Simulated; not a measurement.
# Ir(111) / 3 layers Al(111) / Ir(111): resistance against film thickness, part 2 of 2

Aim: what a thin film of another metal adds to the resistance, first Ir(111) / 3 layers Al(111) / Ir(111).

unnamed code; plane-wave DFT, PBE, PAW files; ballistic transport by layer matching (Landauer), zero bias; PAW set soft_1.

So far. Step 2 (With 3 layers): The lead's potential steps by 5.3 meV from period to period, small in itself. The program estimates the junction's conductance to 6.6 % from the k-mesh, 0.4 % from the leads' distance from neutral and 2.6 % from their steps. Step 3 (With 5 layers, film layers 5): The conductance of the junction is 6.9e14 S/m², 0.20 % under the 6.9e14 S/m² of the last finished run, within the error estimates, leads' steps apart, of 6.6 and 7.2 %.

## (4) With 6 layers, film layers 6

The stack now holds 6 film layers; the k-mesh follows the cell, and the energies span -0.27 to 0.27 eV.

System of this step: Ir(111) / 6 layers Al(111) / Ir(111). The cell holds 15 atoms: 9 Ir and 6 Al. Its edges and angles: a = 2.715 Å, b = 2.715 Å, c = 35.538 Å, α = 90.0°, β = 90.0°, γ = 120.0°. It derives from Ir and Al. Regions: lead, 9 atoms (9 Ir); films, 6 atoms (6 Al). The structure is stacked along c, and the current runs across the ab planes.

File input.yaml:

```yaml
crystal:
  lattice:
    - [2.7148657757, 0.0, 0.0]
    - [-1.3574328878, 2.3511427296, 0.0]
    - [0.0, 0.0, 35.5375821695]
  atoms:
    - { symbol: Ir, position: [0.0, 0.0, 0.0311878086] }
    - { symbol: Ir, position: [0.3333333333, 0.6666666667, 0.0935634259] }
    - { symbol: Ir, position: [0.6666666667, 0.3333333333, 0.1559390431] }
    - { symbol: Ir, position: [0.0, 0.0, 0.2183146604] }
    - { symbol: Al, position: [0.3333333333, 0.6666666667, 0.2860540894] }
    - { symbol: Al, position: [0.6666666667, 0.3333333333, 0.3591573302] }
    - { symbol: Al, position: [0.0, 0.0, 0.432260571] }
    - { symbol: Al, position: [0.3333333333, 0.6666666667, 0.5053638118] }
    - { symbol: Al, position: [0.6666666667, 0.3333333333, 0.5784670526] }
    - { symbol: Al, position: [0.0, 0.0, 0.6515702933] }
    - { symbol: Ir, position: [0.3333333333, 0.6666666667, 0.7193097224] }
    - { symbol: Ir, position: [0.6666666667, 0.3333333333, 0.7816853396] }
    - { symbol: Ir, position: [0.0, 0.0, 0.8440609569] }
    - { symbol: Ir, position: [0.3333333333, 0.6666666667, 0.9064365741] }
    - { symbol: Ir, position: [0.6666666667, 0.3333333333, 0.9688121914] }
kpoints:
  mp_grid: { grid: [16, 16, 1] }
hamiltonian:
  xc: pbe
  pseudopotentials: { kind: paw, paw: { folder: soft_1 } }
scf:
  occupations: { method: fermi_dirac, width: 0.1 }
output:
  transmission:
    leads: [[0, 1]]
    kmesh: [30, 30]
    e_range: [-0.27, 0.27]
    de: 0.036
  write_potential: true
  write_density: true
  volumetric_format: npy
```

On the command line:

```
$ dft run input.yaml --threads 4 --pin off --max-ram 8192MiB --backend cpu --events-out ev --progress --plain --runs-dir out
```

Numbers of over 12 decimals in the logs are rounded to 6 here.

Log:

```text
[...]
Crystal: 15 atoms, lattice volume = 226.838 Å³
Basis set: ecut = 420 eV, 4481 PW (Γ)
Bands: 103, of which v1, the nominal top of the filled ones, is band 86 counted from 1 (85 counted from 0)
Symmetry: 12 space group operations
[...]
k-points: 30 of 256
[...]
--- Transmission ---
  basis      : 55 plane waves across, 55 finite elements along
  points     : 91, standing for a mesh of 30 x 30
[...]
filled         : 9.1 meV under the level at which it is neutral
    channels       : 1.562222e0 a spin
[...]
slowest decay  : 0.0429 /Å at (0.3333, 0.3333)
  junction   : crystal 0 to crystal 0, -0.70 to 32.62 Å
    transmission   : 5.804026e-1 a spin
[...]
resistance     : 8.8751e-4 Ω µm² beyond half of each lead's own
[key lines of the parts left out:]
SCF converged after 9 iterations
Free energy (F): -110656.663300 eV
Fermi energy:    17.872232 eV
```

Wall time 57 s (4 threads of Arm Neoverse V2, shared host); peak memory 1 GiB.

Numbers from this step:

| Quantity | Value |
| --- | --- |
| free energy | -110656.6633 eV |
| energy at zero smearing | -110656.4802 eV |
| Fermi energy | 17.87 eV |
| conductance of the junction | 7.11e14 S/m² |
| junction conductance per cell | 0.5858 G₀ |
| estimated errors of the junction's conductance | 0.4, 0.1, 4.6, 3.8, 0.2 % (energy step, band edges, k-mesh, leads' steps, distance from neutral) |
| area resistance that the stack adds (contact term taken off, spin by spin) | 0.8875 fΩ m² |

Per spin. Table of transmission, zone mean by energy, zero at the Fermi level:

| energy (eV) | transmission, zone mean |
| --- | --- |
| -0.270 | 0.558 |
| -0.234 | 0.646 |
| -0.198 | 0.597 |
| -0.162 | 0.590 |
| -0.126 | 0.608 |
| -0.090 | 0.584 |
| -0.054 | 0.575 |
| -0.018 | 0.582 |
| 0.018 | 0.580 |
| 0.054 | 0.590 |
| 0.090 | 0.602 |
| 0.126 | 0.616 |
| 0.162 | 0.631 |
| 0.198 | 0.620 |
| 0.234 | 0.617 |
| 0.270 | 0.626 |

The conductance of the junction is 7.1e14 S/m², 3.1 % over the 6.9e14 S/m² of the last finished run, within the error estimates, leads' steps apart, of 7.2 and 4.6 %.

## (5) With 8 layers, film layers 8

The stack now holds 8 film layers; the k-mesh follows the cell, and the energies span -0.27 to 0.27 eV.

System of this step: Ir(111) / 8 layers Al(111) / Ir(111). The cell holds 18 atoms: 10 Ir and 8 Al. Cell: a = 2.715 Å, b = 2.715 Å, c = 42.950 Å, α = 90.0°, β = 90.0°, γ = 120.0°. It derives from Ir and Al. Regions: lead, 10 atoms (10 Ir); films, 8 atoms (8 Al). The structure is stacked along c, and the current runs across the ab planes.

input.yaml, the sections that differ from step 4:

```yaml
crystal:
  lattice:
    - [2.7148657757, 0.0, 0.0]
    - [-1.3574328878, 2.3511427296, 0.0]
    - [0.0, 0.0, 42.9500856456]
  atoms:
    - { symbol: Ir, position: [0.0, 0.0, 0.0258052876] }
    - { symbol: Ir, position: [0.3333333333, 0.6666666667, 0.0774158627] }
    - { symbol: Ir, position: [0.6666666667, 0.3333333333, 0.1290264379] }
    - { symbol: Ir, position: [0.0, 0.0, 0.1806370131] }
    - { symbol: Al, position: [0.3333333333, 0.6666666667, 0.2366856912] }
    - { symbol: Al, position: [0.6666666667, 0.3333333333, 0.2971724722] }
    - { symbol: Al, position: [0.0, 0.0, 0.3576592533] }
    - { symbol: Al, position: [0.3333333333, 0.6666666667, 0.4181460343] }
    - { symbol: Al, position: [0.6666666667, 0.3333333333, 0.4786328154] }
    - { symbol: Al, position: [0.0, 0.0, 0.5391195964] }
    - { symbol: Al, position: [0.3333333333, 0.6666666667, 0.5996063774] }
    - { symbol: Al, position: [0.6666666667, 0.3333333333, 0.6600931585] }
    - { symbol: Ir, position: [0.0, 0.0, 0.7161418366] }
    - { symbol: Ir, position: [0.3333333333, 0.6666666667, 0.7677524118] }
    - { symbol: Ir, position: [0.6666666667, 0.3333333333, 0.8193629869] }
    - { symbol: Ir, position: [0.0, 0.0, 0.8709735621] }
    - { symbol: Ir, position: [0.3333333333, 0.6666666667, 0.9225841373] }
    - { symbol: Ir, position: [0.6666666667, 0.3333333333, 0.9741947124] }
# kpoints, hamiltonian, scf, output: as in step 4
```

Log:

```text
[...]
Crystal: 18 atoms, lattice volume = 274.152 Å³
Basis set: ecut = 420 eV, 5417 PW (Γ)
Bands: 117, of which v1, the nominal top of the filled ones, is band 97 counted from 1 (96 counted from 0)
Symmetry: 12 space group operations
[...]
k-points: 30 of 256
[...]
--- Transmission ---
  basis      : 55 plane waves across, 66 finite elements along
  points     : 91, standing for a mesh of 30 x 30
[...]
filled         : 10.1 meV under the level at which it is neutral
    channels       : 1.562222e0 a spin
[...]
slowest decay  : 0.0440 /Å at (0.3333, 0.3333)
  junction   : crystal 0 to crystal 0, -1.52 to 39.21 Å
    transmission   : 6.310816e-1 a spin
[...]
resistance     : 8.4306e-4 Ω µm² beyond half of each lead's own
[key lines of the parts left out:]
SCF converged after 9 iterations
Free energy (F): -123668.385646 eV
Fermi energy:    17.072948 eV
```

The job ended after 78 s (4 threads; peak memory 1.3 GiB; 4.1 min of CPU time).

This step gave:

```yaml
free_energy: -123668.3856 eV
energy_at_zero_smearing: -123668.1667 eV
fermi_energy: 17.07 eV
step_of_the_lead_s_potential: 6 meV
conductance_of_the_junction: 7.34e14 S/m²
junction_conductance_per_cell: 0.6049 G₀
estimated_errors_of_the_junction_s_conductance: 0.2, 0, 7, 6.3, 0.9 % (energy step, band edges, k-mesh, leads' steps, distance from neutral)
area_resistance_that_the_stack_adds_contact_term_taken_off_spin_by_spin: 0.8431 fΩ m²
```

Per spin. The transmission, zone mean by energy, zero at the Fermi level:

| energy (eV) | transmission, zone mean |
| --- | --- |
| -0.270 | 0.525 |
| -0.234 | 0.550 |
| -0.198 | 0.569 |
| -0.162 | 0.576 |
| -0.126 | 0.553 |
| -0.090 | 0.553 |
| -0.054 | 0.567 |
| -0.018 | 0.595 |
| 0.018 | 0.631 |
| 0.054 | 0.628 |
| 0.090 | 0.632 |
| 0.126 | 0.640 |
| 0.162 | 0.620 |
| 0.198 | 0.628 |
| 0.234 | 0.617 |
| 0.270 | 0.629 |

The conductance of the junction is 7.3e14 S/m², 3.3 % over the 7.1e14 S/m² of the last finished run, within the error estimates, leads' steps apart, of 4.6 and 7 %.

## (6) With 10 layers, film layers 10

The stack now holds 10 film layers; the k-mesh follows the cell, and the energies span -0.27 to 0.27 eV.

System of this step: Ir(111) / 10 layers Al(111) / Ir(111). The cell holds 18 atoms: 8 Ir and 10 Al. Cell: a = 2.715 Å, b = 2.715 Å, c = 43.713 Å, α = 90.0°, β = 90.0°, γ = 120.0°. It derives from Ir and Al. Regions: lead, 8 atoms (8 Ir); films, 10 atoms (10 Al). The structure is stacked along c, and the current runs across the ab planes.

input.yaml, the sections that differ from step 5:

```yaml
crystal:
  lattice:
    - [2.7148657757, 0.0, 0.0]
    - [-1.3574328878, 2.3511427296, 0.0]
    - [0.0, 0.0, 43.7125532511]
  atoms:
    - { symbol: Ir, position: [0.0, 0.0, 0.0253551721] }
    - { symbol: Ir, position: [0.3333333333, 0.6666666667, 0.0760655164] }
    - { symbol: Ir, position: [0.6666666667, 0.3333333333, 0.1267758606] }
    - { symbol: Ir, position: [0.0, 0.0, 0.1774862049] }
    - { symbol: Al, position: [0.3333333333, 0.6666666667, 0.2325572393] }
    - { symbol: Al, position: [0.6666666667, 0.3333333333, 0.2919889639] }
    - { symbol: Al, position: [0.0, 0.0, 0.3514206885] }
    - { symbol: Al, position: [0.3333333333, 0.6666666667, 0.4108524131] }
    - { symbol: Al, position: [0.6666666667, 0.3333333333, 0.4702841377] }
    - { symbol: Al, position: [0.0, 0.0, 0.5297158623] }
    - { symbol: Al, position: [0.3333333333, 0.6666666667, 0.5891475869] }
    - { symbol: Al, position: [0.6666666667, 0.3333333333, 0.6485793115] }
    - { symbol: Al, position: [0.0, 0.0, 0.7080110361] }
    - { symbol: Al, position: [0.3333333333, 0.6666666667, 0.7674427607] }
    - { symbol: Ir, position: [0.6666666667, 0.3333333333, 0.8225137951] }
    - { symbol: Ir, position: [0.0, 0.0, 0.8732241394] }
    - { symbol: Ir, position: [0.3333333333, 0.6666666667, 0.9239344836] }
    - { symbol: Ir, position: [0.6666666667, 0.3333333333, 0.9746448279] }
# kpoints, hamiltonian, scf, output: as in step 5
```

Log:

```text
[...]
Crystal: 18 atoms, lattice volume = 279.019 Å³
Basis set: ecut = 420 eV, 5505 PW (Γ)
Bands: 101, of which v1, the nominal top of the filled ones, is band 83 counted from 1 (82 counted from 0)
Symmetry: 12 space group operations
[...]
k-points: 30 of 256
[...]
--- Transmission ---
  basis      : 55 plane waves across, 65 finite elements along
  points     : 91, standing for a mesh of 30 x 30
[...]
filled         : 3.8 meV under the level at which it is neutral
    channels       : 1.575556e0 a spin
[...]
slowest decay  : 0.0357 /Å at (0.3333, 0.3333)
  junction   : crystal 0 to crystal 0, 0.70 to 42.19 Å
    transmission   : 5.556591e-1 a spin
[...]
resistance     : 9.5619e-4 Ω µm² beyond half of each lead's own
[key lines of the parts left out:]
SCF converged after 10 iterations
Free energy (F): -100869.613360 eV
Fermi energy:    15.090157 eV
```

Elapsed: 80 s, on 4 threads; peak memory 1.2 GiB.

This step gave:

```yaml
free_energy: -100869.6134 eV
energy_at_zero_smearing: -100869.4185 eV
fermi_energy: 15.09 eV
step_of_the_lead_s_potential: 14.8 meV
estimated_errors_of_the_lead_s_conductance: 0, 6.1, 0 % (band edges, k-mesh, distance from neutral)
conductance_of_the_junction: 6.78e14 S/m²
junction_conductance_per_cell: 0.5585 G₀
estimated_errors_of_the_junction_s_conductance: 0.1, 0.2, 5.4, 9.1, 0 % (energy step, band edges, k-mesh, leads' steps, distance from neutral)
area_resistance_that_the_stack_adds_contact_term_taken_off_spin_by_spin: 0.9562 fΩ m²
```

Per spin. Table of transmission, zone mean by energy, zero at the Fermi level:

| energy (eV) | transmission, zone mean |
| --- | --- |
| -0.270 | 0.579 |
| -0.234 | 0.596 |
| -0.198 | 0.571 |
| -0.162 | 0.584 |
| -0.126 | 0.571 |
| -0.090 | 0.573 |
| -0.054 | 0.556 |
| -0.018 | 0.560 |
| 0.018 | 0.556 |
| 0.054 | 0.551 |
| 0.090 | 0.575 |
| 0.126 | 0.577 |
| 0.162 | 0.584 |
| 0.198 | 0.593 |
| 0.234 | 0.601 |
| 0.270 | 0.616 |

The conductance of the junction is 6.8e14 S/m², 7.7 % under the 7.3e14 S/m² of the last finished run, no more than the error estimates, leads' steps apart, of 7 and 5.4 % together.

## (7) All levels side by side

Times are for 4 threads of Arm Neoverse V2, shared host. The series side by side:

| no. | film layers | area resistance that the stack adds (contact term taken off, spin by spin) (fΩ m²) | conductance of the junction (S/m²) | time | memory (GiB) |
| --- | --- | --- | --- | --- | --- |
| 1 | 3 | 0.9288 | 6.91e14 | 2 min | 0.84 |
| 2 | 5 | 0.9317 | 6.89e14 | 61 s | 1.1 |
| 3 | 6 | 0.8875 | 7.11e14 | 57 s | 1.0 |
| 4 | 8 | 0.8431 | 7.34e14 | 78 s | 1.3 |
| 5 | 10 | 0.9562 | 6.78e14 | 80 s | 1.2 |

## (8) With 5 layers

A repeat with a deliberate mistake in the input, to see how the program answers it.

This step: plane-wave DFT, PBE, PAW files; ballistic transport by layer matching (Landauer), zero bias; changed: output.transmission.leads = [[0, 7], [1, 14]], scf.max_iter = 60.

System of this step: Ir(111) / 5 layers Al(111) / Ir(111). The cell holds 15 atoms: 10 Ir and 5 Al. Its edges and angles: a = 2.715 Å, b = 2.715 Å, c = 35.156 Å, α = 90.0°, β = 90.0°, γ = 120.0°. It derives from Ir and Al. Regions: lead, 10 atoms (10 Ir); films, 5 atoms (5 Al). The structure is stacked along c, and the current runs across the ab planes.

File input.yaml:

```yaml
crystal:
  lattice:
    - [2.7148657757, 0.0, 0.0]
    - [-1.3574328878, 2.3511427296, 0.0]
    - [0.0, 0.0, 35.1563483667]
  atoms:
    - { symbol: Ir, position: [0.0, 0.0, 0.0315260078] }
    - { symbol: Ir, position: [0.3333333333, 0.6666666667, 0.0945780233] }
    - { symbol: Ir, position: [0.6666666667, 0.3333333333, 0.1576300388] }
    - { symbol: Ir, position: [0.0, 0.0, 0.2206820544] }
    - { symbol: Al, position: [0.3333333333, 0.6666666667, 0.2891560466] }
    - { symbol: Al, position: [0.6666666667, 0.3333333333, 0.3630520155] }
    - { symbol: Al, position: [0.0, 0.0, 0.4369479845] }
    - { symbol: Al, position: [0.3333333333, 0.6666666667, 0.5108439534] }
    - { symbol: Al, position: [0.6666666667, 0.3333333333, 0.5847399223] }
    - { symbol: Ir, position: [0.0, 0.0, 0.6532139145] }
    - { symbol: Ir, position: [0.3333333333, 0.6666666667, 0.7162659301] }
    - { symbol: Ir, position: [0.6666666667, 0.3333333333, 0.7793179456] }
    - { symbol: Ir, position: [0.0, 0.0, 0.8423699612] }
    - { symbol: Ir, position: [0.3333333333, 0.6666666667, 0.9054219767] }
    - { symbol: Ir, position: [0.6666666667, 0.3333333333, 0.9684739922] }
kpoints:
  mp_grid: { grid: [16, 16, 1] }
hamiltonian:
  xc: pbe
  pseudopotentials: { kind: paw, paw: { folder: soft_1 } }
scf:
  occupations: { method: fermi_dirac, width: 0.1 }
  max_iter: 60
output:
  transmission:
    leads: [[0, 7], [1, 14]]
    kmesh: [30, 30]
    e_range: [-0.27, 0.27]
    de: 0.036
  write_potential: true
  write_density: true
  volumetric_format: npy
```

Log:

```text
Error: inconsistent input (output.transmission.leads, crystal): the sites of the lead [0, 7] differ in their species, or no multiple of their step up to half the cell repeats the moments and Hubbard potentials there.
List the leads and leave barriers out. Name each by two sites of one ion a step apart, counted from 0. A search, which can't tell a lead from a barrier or a film with its gap, finds:
  [13, 14]  Ir1, period 2.2167 Å from a height of 31.42 Å
  [5, 6]  Al1, period 2.5979 Å from a height of 13.36 Å
```

It took 0.05 s on 4 threads; peak memory 0.087 GiB.

The program refused the input before any cycle.

The program's message: “Error: inconsistent input (output.transmission.leads, crystal): the sites of the lead [0, 7] differ in their species, or no multiple of their step up to half the cell repeats the moments and Hubbard p …”

The change that led to it: output.transmission.leads = [[0, 7], [1, 14]].

## (9) Summary of results

```
area resistance, 3 layers  : 0.929 fΩ m²
area resistance, 5 layers  : 0.932 fΩ m²
area resistance, 6 layers  : 0.888 fΩ m²
area resistance, 8 layers  : 0.843 fΩ m²
area resistance, 10 layers : 0.956 fΩ m²
```

The stack adds 0.93 fΩ m² with 3 layers and 0.96 fΩ m² with 10. From 5 layers on no step exceeds the two runs' error estimates together, as expected where only the two interfaces scatter; half the mean, 0.45 fΩ m², is a rough coherent figure for one interface. Atoms sit on ideal sites and aren't relaxed. Spin-orbit coupling is left out, which matters for Ir. Al(111) is compressed by 5.2 % in plane to fit Ir(111), at its own atomic volume.

[Logs are printed without paths, hosts, clocks, repeated set-up lines and the standing remarks that a program may print on its own settings, such as how far it seeks lower states.]

[Hosts, paths, dates, database ids (printed as entryN), source tags and the programs' standing remarks are cut or masked in the printed files.]
